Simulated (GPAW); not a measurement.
Entries from a set of simulations; values are calculated unless marked as measured.

```cif
data_tas2
_symmetry_space_group_name_H-M 'P 1'
_symmetry_Int_Tables_number 1
_cell_length_a 3.3794
_cell_length_b 3.3794
_cell_length_c 17.0717
_cell_angle_alpha 90.000
_cell_angle_beta 90.000
_cell_angle_gamma 120.000
_cell_volume 168.84
loop_
_atom_site_label
_atom_site_type_symbol
_atom_site_fract_x
_atom_site_fract_y
_atom_site_fract_z
_atom_site_occupancy
S1 S 0.66667 0.33333 0.41004 1
Ta2 Ta 0.00000 0.00000 0.50000 1
S3 S 0.33333 0.66667 0.58997 1
_calc_subject 'Screening of a field by 1T-TaS2 monolayer'
_calc_method 'GPAW, PAW setups; slab in vacuum (and 2 further levels or steps)'
_calc_program 'GPAW 26.7.0'
_calc_settings_of_one_run 'mode pw, cutoff 400 eV, PBE, k mesh (9, 9), fermi-dirac smearing, smearing width 0.05 eV, nbands 160, dipole on, probe 4.8 Å, vac 7 Å'
_calc_cost '9 runs, 6.2 min in all on 1 thread of AMD EPYC 7B13 (Zen 3), shared host (the runs of this entry)'
_calc_notes 'The cell holds an odd number of electrons, so without spin polarisation it must come out metallic and without a moment, whatever its true state. The layer’s cell and atoms come from the relaxation; spin-orbit coupling and temperature are left out.'
_calc_work_function_both_faces '5.16 eV'
_calc_dipole_along_the_normal '1.3e-4 e Å'
_calc_induced_dipole_per_field '0.272 e Å per V/Å'
_calc_out_of_plane_polarisability_per_area_alpha_eps_0_a '4.97 Å'
```

[Logs are printed without paths, hosts, clocks, repeated set-up lines and the standing remarks that a program may print on its own settings, such as how far it seeks lower states.]

[Hosts, paths, dates, database ids (printed as entryN), source tags and the programs' standing remarks are cut or masked in the printed files.]
